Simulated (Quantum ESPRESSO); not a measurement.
## MnS: which magnetic order is lowest

A self-consistent run ends on one state, which hangs on the start. Several orders of MnS are started in Quantum ESPRESSO and their energies compared.

Main program and level: Quantum ESPRESSO 7.5; PBEsol with U = 4 eV on Mn d (ortho-atomic projectors); plane waves with GBRV 1.5 PBEsol potentials, no spin-orbit coupling.

The database entry behind the starting cell differs from later determinations by our own check (an axis about 0.2 % short against later determinations), so it need not match the best structure at ambient conditions.

## Step 1: Starting point

The structure is cubic, space group Fm-3m (No. 225). Conventional cell: a = 5.209 Å, b = 5.209 Å, c = 5.209 Å, α = 90.00°, β = 90.00°, γ = 90.00°. Nearest to Mn lie 6 S at 2.60 Å. Nearest to S lie 6 Mn at 2.60 Å. Farther neighbours and most contacts between anions are not listed.

The cell comes from the Crystallography Open Database.

## Step 2: Run 1, typed as ferro +

The signs are those of the starting moments on the seeded atoms, the atoms that are given a moment.

Input file pw.in:

```
&CONTROL
  calculation = 'scf'
  prefix = 'pwscf'
  outdir = './tmp'
  pseudo_dir = './pseudo'
  disk_io = 'nowf'
/
&SYSTEM
  ibrav = 0
  nat = 2
  ntyp = 2
  ecutwfc = 40
  ecutrho = 280
  nbnd = 19
  occupations = 'smearing'
  smearing = 'fd'
  degauss = 0.00367493
  nspin = 2
  starting_magnetization(1) = 0.3
  starting_magnetization(2) = 0
/
&ELECTRONS
  conv_thr = 4d-09
  electron_maxstep = 150
  mixing_beta = 0.3
/
ATOMIC_SPECIES
Mn     54.9380 mn_pbesol_v1.5.uspp.F.UPF
S      32.0600 s_pbesol_v1.4.uspp.F.UPF
CELL_PARAMETERS angstrom
   0.0000000000    2.6045000000    2.6045000000
   2.6045000000    0.0000000000    2.6045000000
   2.6045000000    2.6045000000    0.0000000000
ATOMIC_POSITIONS crystal
Mn      0.0000000000    0.0000000000    0.0000000000
S       0.5000000000    0.5000000000    0.5000000000
K_POINTS automatic
6 6 6 0 0 0
HUBBARD {ortho-atomic}
U Mn-3d 4.0000
```

Started as:

```sh
$ OMP_NUM_THREADS=1 mpirun -n 4 pw.x -nk 4 -in pw.in > pw.out
```

Log:

```text
Program PWSCF v.7.5 starts

     Message from routine setup:
     using ibrav=0 with symmetry is DISCOURAGED, use correct ibrav instead

     K-points division:     npool     =       4
     Subspace diagonalization in iterative solution of the eigenvalue problem:

     G-vector sticks info
     --------------------
     sticks:   dense  smooth     PW     G-vecs:    dense   smooth      PW
     Sum         931     535    163                18883     8099    1459

     Using Slab Decomposition

     bravais-lattice index     =            0
     lattice parameter (alat)  =       6.9605  a.u.
     unit-cell volume          =     238.4513 (a.u.)^3
     number of atoms/cell      =            2
     number of atomic types    =            2
     number of electrons       =        21.00
     number of Kohn-Sham states=           19
     kinetic-energy cutoff     =      40.0000  Ry
     charge density cutoff     =     280.0000  Ry
     scf convergence threshold =      4.0E-09
     mixing beta               =       0.3000
     number of iterations used =            8  plain     mixing
     Exchange-correlation= SLA  PW   PSX  PSC
                           (   1   4  10   8   0   0   0)
     Hubbard projectors: ortho-atomic
     Hubbard parameters of DFT+U (Dudarev formulation) in eV:
     U(Mn-3d) =  4.0000

     Internal variables: lda_plus_u =T, lda_plus_u_kind = 0

     Internal variables: orbital_resolved =F, hub_pot_fix =F, apply_U = F

     celldm(1)=   6.960465  celldm(2)=   0.000000  celldm(3)=   0.000000
     celldm(4)=   0.000000  celldm(5)=   0.000000  celldm(6)=   0.000000

     crystal axes: (cart. coord. in units of alat)
               a(1) = (   0.000000   0.707107   0.707107 )
               a(2) = (   0.707107   0.000000   0.707107 )
               a(3) = (   0.707107   0.707107   0.000000 )

     reciprocal axes: (cart. coord. in units 2 pi/alat)
               b(1) = ( -0.707107  0.707107  0.707107 )
               b(2) = (  0.707107 -0.707107  0.707107 )
               b(3) = (  0.707107  0.707107 -0.707107 )

     PseudoPot. # 1 for Mn read from file:
     mn_pbesol_v1.5.uspp.F.UPF
     Pseudo is Ultrasoft + core correction, Zval = 15.0
     Generated by new atomic code, or converted to UPF format
     Using radial grid of  859 points,  6 beta functions with:
                l(1) =   0
                l(2) =   0
                l(3) =   1
                l(4) =   1
                l(5) =   2
                l(6) =   2
     Q(r) pseudized with  8 coefficients,  rinner =    0.950   0.950   0.950
                                                       0.950   0.950

     PseudoPot. # 2 for S  read from file:
     s_pbesol_v1.4.uspp.F.UPF
     Pseudo is Ultrasoft + core correction, Zval =  6.0
     Generated by new atomic code, or converted to UPF format
     Using radial grid of  907 points,  6 beta functions with:
                l(1) =   0
                l(2) =   0
                l(3) =   1
                l(4) =   1
                l(5) =   2
                l(6) =   2
     Q(r) pseudized with  8 coefficients,  rinner =    1.300   1.300   1.300
                                                       1.300   1.300

     atomic species   valence    mass     pseudopotential
     Mn               15.00    54.93800     Mn( 1.00)
     S                 6.00    32.06000     S ( 1.00)

     Starting magnetic structure
     atomic species   magnetization
     Mn              0.300
     S               0.000

     48 Sym. Ops., with inversion, found

   Cartesian axes

     site n.     atom                  positions (alat units)
         1        Mn     tau(   1) = (   0.0000000   0.0000000   0.0000000  )
         2        S      tau(   2) = (   0.7071068   0.7071068   0.7071068  )

     number of k points=    16  Fermi-Dirac smearing, width (Ry)=  0.0037
                       cart. coord. in units 2pi/alat
        k(    1) = (   0.0000000   0.0000000   0.0000000), wk =   0.0046296
        k(    2) = (   0.1178511   0.1178511  -0.1178511), wk =   0.0370370
        k(    3) = (   0.2357023   0.2357023  -0.2357023), wk =   0.0370370
        k(    4) = (  -0.3535534  -0.3535534   0.3535534), wk =   0.0185185
        k(    5) = (   0.2357023   0.0000000  -0.0000000), wk =   0.0277778
        [... 11 further k-points ...]

     Dense  grid:    18883 G-vectors     FFT dimensions: (  40,  40,  40)

     Smooth grid:     8099 G-vectors     FFT dimensions: (  30,  30,  30)

     Check: negative core charge=   -0.000037
     Generating pointlists ...
     new r_m :   0.2917 (alat units)  2.0302 (a.u.) for type    1
     new r_m :   0.2917 (alat units)  2.0302 (a.u.) for type    2

     Initial potential from superposition of free atoms

     starting charge      20.4999, renormalised to      21.0000

     STARTING HUBBARD OCCUPATIONS:

     =================== HUBBARD OCCUPATIONS ===================
     ------------------------ ATOM    1 ------------------------
     Tr[ns(  1)] (up, down, total) =   5.00000  0.00000  5.00000
     Atomic magnetic moment for atom   1 =   5.00000
     [... lines left out ...]
     Number of occupied Hubbard levels =    5.0000

     Atomic wfc used for Hubbard projectors are orthogonalized

     Starting wfcs are   17 randomized atomic wfcs +    2 random wfcs

     Self-consistent Calculation

     iteration #  1     ecut=    40.00 Ry     beta= 0.30
     Davidson diagonalization with overlap
     ethr =  1.00E-02,  avg # of iterations =  6.0

     =================== HUBBARD OCCUPATIONS ===================
     ------------------------ ATOM    1 ------------------------
     Tr[ns(  1)] (up, down, total) =   4.85825  0.14115  4.99940
     Atomic magnetic moment for atom   1 =   4.71711
     [... lines left out ...]
     Number of occupied Hubbard levels =    4.9994

     total energy              =    -235.00433218 Ry
     estimated scf accuracy    <       0.48411212 Ry

     total magnetization       =     5.00 Bohr mag/cell
     absolute magnetization    =     5.00 Bohr mag/cell

     iteration #  2     ecut=    40.00 Ry     beta= 0.30
     Davidson diagonalization with overlap
     ethr =  2.31E-03,  avg # of iterations =  1.6

     total energy              =    -235.08721689 Ry
     estimated scf accuracy    <       0.02232864 Ry

     total magnetization       =     5.00 Bohr mag/cell
     absolute magnetization    =     5.00 Bohr mag/cell

     iteration #  3     ecut=    40.00 Ry     beta= 0.30
     Davidson diagonalization with overlap
     ethr =  1.06E-04,  avg # of iterations =  4.2

     negative rho (up, down):  0.000E+00 4.044E-04

     total energy              =    -235.09454347 Ry
     estimated scf accuracy    <       0.00889628 Ry

     total magnetization       =     5.00 Bohr mag/cell
     absolute magnetization    =     5.00 Bohr mag/cell

     [... further iterations left out ...]

     iteration #  7     ecut=    40.00 Ry     beta= 0.30
     Davidson diagonalization with overlap
     ethr =  2.37E-07,  avg # of iterations =  1.2

     negative rho (up, down):  0.000E+00 4.419E-04

     total energy              =    -235.09525479 Ry
     estimated scf accuracy    <       0.00001337 Ry

     total magnetization       =     5.00 Bohr mag/cell
     absolute magnetization    =     5.00 Bohr mag/cell

     iteration #  8     ecut=    40.00 Ry     beta= 0.30
     Davidson diagonalization with overlap
     ethr =  6.37E-08,  avg # of iterations =  2.0

     negative rho (up, down):  0.000E+00 4.417E-04

     total energy              =    -235.09525916 Ry
     estimated scf accuracy    <       0.00000089 Ry

     total magnetization       =     5.00 Bohr mag/cell
     absolute magnetization    =     5.00 Bohr mag/cell

     iteration #  9     ecut=    40.00 Ry     beta= 0.30
     Davidson diagonalization with overlap
     ethr =  4.22E-09,  avg # of iterations =  2.8

     negative rho (up, down):  0.000E+00 4.413E-04

     total energy              =    -235.09525933 Ry
     estimated scf accuracy    <       0.00000009 Ry

     total magnetization       =     5.00 Bohr mag/cell
     absolute magnetization    =     5.00 Bohr mag/cell

     iteration # 10     ecut=    40.00 Ry     beta= 0.30
     Davidson diagonalization with overlap
     ethr =  4.30E-10,  avg # of iterations =  3.0

     negative rho (up, down):  0.000E+00 4.412E-04

     Magnetic moment per site  (integrated on atomic sphere of radius R)
     atom   1 (R=0.292)  charge= 13.1425  magn=  4.4982
     atom   2 (R=0.292)  charge=  4.6976  magn=  0.1143

     End of self-consistent calculation

     =================== HUBBARD OCCUPATIONS ===================
     ------------------------ ATOM    1 ------------------------
     Tr[ns(  1)] (up, down, total) =   4.97072  0.26472  5.23544
     Atomic magnetic moment for atom   1 =   4.70600
     [... lines left out ...]
     Number of occupied Hubbard levels =    5.2354

     [... lines left out ...]
     the Fermi energy is    10.4641 ev

!    total energy              =    -235.09525938 Ry
     estimated scf accuracy    <          1.6E-09 Ry
     smearing contrib. (-TS)   =      -0.00000078 Ry
     internal energy E=F+TS    =    -235.09525861 Ry

     The total energy is F=E-TS. E is the sum of the following terms:
     one-electron contribution =    -132.50439673 Ry
     hartree contribution      =      73.75149382 Ry
     xc contribution           =     -34.88910912 Ry
     ewald contribution        =    -141.49328211 Ry
     Hubbard energy            =       0.04003553 Ry

     total magnetization       =     5.00 Bohr mag/cell
     absolute magnetization    =     5.00 Bohr mag/cell

     convergence has been achieved in  10 iterations

=------------------------------------------------------------------------------=
   JOB DONE.
=------------------------------------------------------------------------------=
```

Wall time 4.5 s (4 MPI ranks of Arm Neoverse V2, shared host); peak memory 0.29 GiB; 18 s of CPU time.

Spin moment in the atom's sphere by atom:

| atom | spin moment in the atom's sphere (μB) |
| --- | --- |
| Mn1 | 4.50 |
| S2 | 0.11 |

This step gave:

- smearing term TS: 1.06e-5 eV
- magnetization: 5 μB
- absolute magnetization: 5 μB
- final state: ferromagnetic

Spin density in the ac plane of the conventional cell at fractional y = 0.000, with atoms of Mn and S within 0.2 Å of it.

Values in e/Å³, 13 rows by 14 columns, each cell a mean:
```
4.8 1.8 0.3 0.1 0.0 0.0 0.0 0.0 0.0 0.0 0.0 0.1 0.8 3.7
0.9 0.4 0.1 0.0 0.0 0.0 0.0 0.0 0.0 0.0 0.0 0.1 0.3 0.7
0.1 0.1 0.0 0.0 0.0 0.0 0.0 0.0 0.0 0.0 0.0 0.0 0.1 0.1
0.0 0.0 0.0 0.0 0.0 0.0 0.1 0.1 0.1 0.0 0.0 0.0 0.0 0.0
0.0 0.0 0.0 0.0 0.1 0.2 0.6 0.8 0.4 0.1 0.0 0.0 0.0 0.0
0.0 0.0 0.0 0.0 0.1 0.8 3.3 4.4 1.7 0.3 0.0 0.0 0.0 0.0
0.0 0.0 0.0 0.0 0.2 1.1 5.1 6.5 2.5 0.4 0.1 0.0 0.0 0.0
0.0 0.0 0.0 0.0 0.1 0.5 1.9 2.5 1.0 0.2 0.0 0.0 0.0 0.0
0.0 0.0 0.0 0.0 0.0 0.1 0.3 0.3 0.2 0.1 0.0 0.0 0.0 0.0
0.0 0.0 0.0 0.0 0.0 0.0 0.0 0.0 0.0 0.0 0.0 0.0 0.0 0.0
0.2 0.1 0.1 0.0 0.0 0.0 0.0 0.0 0.0 0.0 0.0 0.0 0.1 0.2
2.1 0.9 0.2 0.0 0.0 0.0 0.0 0.0 0.0 0.0 0.0 0.1 0.5 1.6
6.3 2.4 0.4 0.1 0.0 0.0 0.0 0.0 0.0 0.0 0.0 0.2 1.1 4.9
```
Columns run along a (5.2 Å), rows up along c (5.2 Å), edges of the conventional cell, whose origin can differ from the input's. Atoms in or near the plane, at fractional coordinates: Mn at (0.00, 0.00), Mn at (0.50, 0.50), S at (0.50, 0.00), S at (0.00, 0.50).

Valence density in the ac plane of the conventional cell at fractional y = 0.000, with atoms of Mn and S within 0.2 Å of it. It is the smooth field of the valence electrons, not physical close to the nuclei.

Ten steps, logarithmic in the rise over the least value, from '0' (0 e/Å³) to '9' (16 e/Å³), each cell a mean:
```
97312433431259
64101344321025
11000122210001
21000011100012
43210255310133
34312599731243
44322699831343
44311488621234
32100133200123
11000111100011
31001233210012
85212344431147
98312434432269
```
Columns run along a (5.2 Å), rows up along c (5.2 Å), edges of the conventional cell, whose origin can differ from the input's. Atoms in or near the plane, at fractional coordinates: Mn at (0.00, 0.00), Mn at (0.50, 0.50), S at (0.50, 0.00), S at (0.00, 0.50).

(Continued in part 2 of 3.)

[Logs and program files are shortened in this print: banners, set-up blocks, solver, clock and traceback lines can be left out without a mark of their own.]

[Logs are printed without paths, hosts, clocks, repeated set-up lines and the standing remarks that a program may print on its own settings, such as how far it seeks lower states.]

[Hosts, paths, dates, database ids (printed as entryN), source tags and the programs' standing remarks are cut or masked in the printed files.]

[Where a cell is said to come from a database of computed structures, the database is the Materials Project.]
